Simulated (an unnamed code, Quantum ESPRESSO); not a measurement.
# Calculated records

```
! title: Complex bands of MgO, rock salt type, lattice constant set to 4.196 Å
! method: plane-wave DFT, LDA, GBRV ultrasoft pseudopotentials (and 2 further levels or steps)
! program: Quantum ESPRESSO 7.5 and the unnamed code
! settings of one run: cutoff 40 Ry, fixed occupations, nbnd 20, SCF threshold 1.00e-9 Ry, gbrv-lda-1.5 potentials, 8×8×6 k-mesh, mpi ranks 2, pools 2, omp threads 1
! notes: A semilocal gap is too small, often by a third to a half and by more in narrow-gap crystals, so real barriers decay faster.
! gap on the SCF mesh: 4.79 eV
! smallest κ at mid-gap among the four k points, at the zone centre: 0.336 Å⁻¹
! peak of the smallest κ in the stop band at the zone centre: 0.336 Å⁻¹
! peak of the smallest κ in the stop band at (1/4, 0): 0.637 Å⁻¹
! energy of the peak at the zone centre, over the highest filled level: 2.40 eV
! peak at the zone centre by the unnamed code: 0.335 Å⁻¹
CELL_PARAMETERS angstrom
2.96702 0.00000 0.00000
0.00000 2.96702 0.00000
0.00000 0.00000 4.19600
ATOMIC_POSITIONS crystal
Mg 0.00000 0.00000 0.00000
O 0.50000 0.50000 0.00000
Mg 0.50000 0.50000 0.50000
O 0.00000 0.00000 0.50000
```

Measured cost of this study's runs, whether or not they are used above (LDA, MgO, 4 atoms), on shared hosts:

| program | run | k-mesh | cutoff | hardware | runs | wall time |
| --- | --- | --- | --- | --- | --- | --- |
| unnamed code | SCF and transmission | 8×8×6 | 420 eV | 2 threads of Intel Xeon Platinum 8375C at 2.90GHz (Ice Lake) | 1 | 6.5 s |

Each time is that of one step. Some steps read the files of earlier runs, which need not all be listed here.

[Logs are printed without paths, hosts, clocks, repeated set-up lines and the standing remarks that a program may print on its own settings, such as how far it seeks lower states.]

[Hosts, paths, dates, database ids (printed as entryN), source tags and the programs' standing remarks are cut or masked in the printed files.]

[Maps of the electrostatic potential energy from the unnamed code leave out the sawtooth potential of an applied field or a dipole correction, so their vacuum need not be flat; planar profiles and work functions include it.]
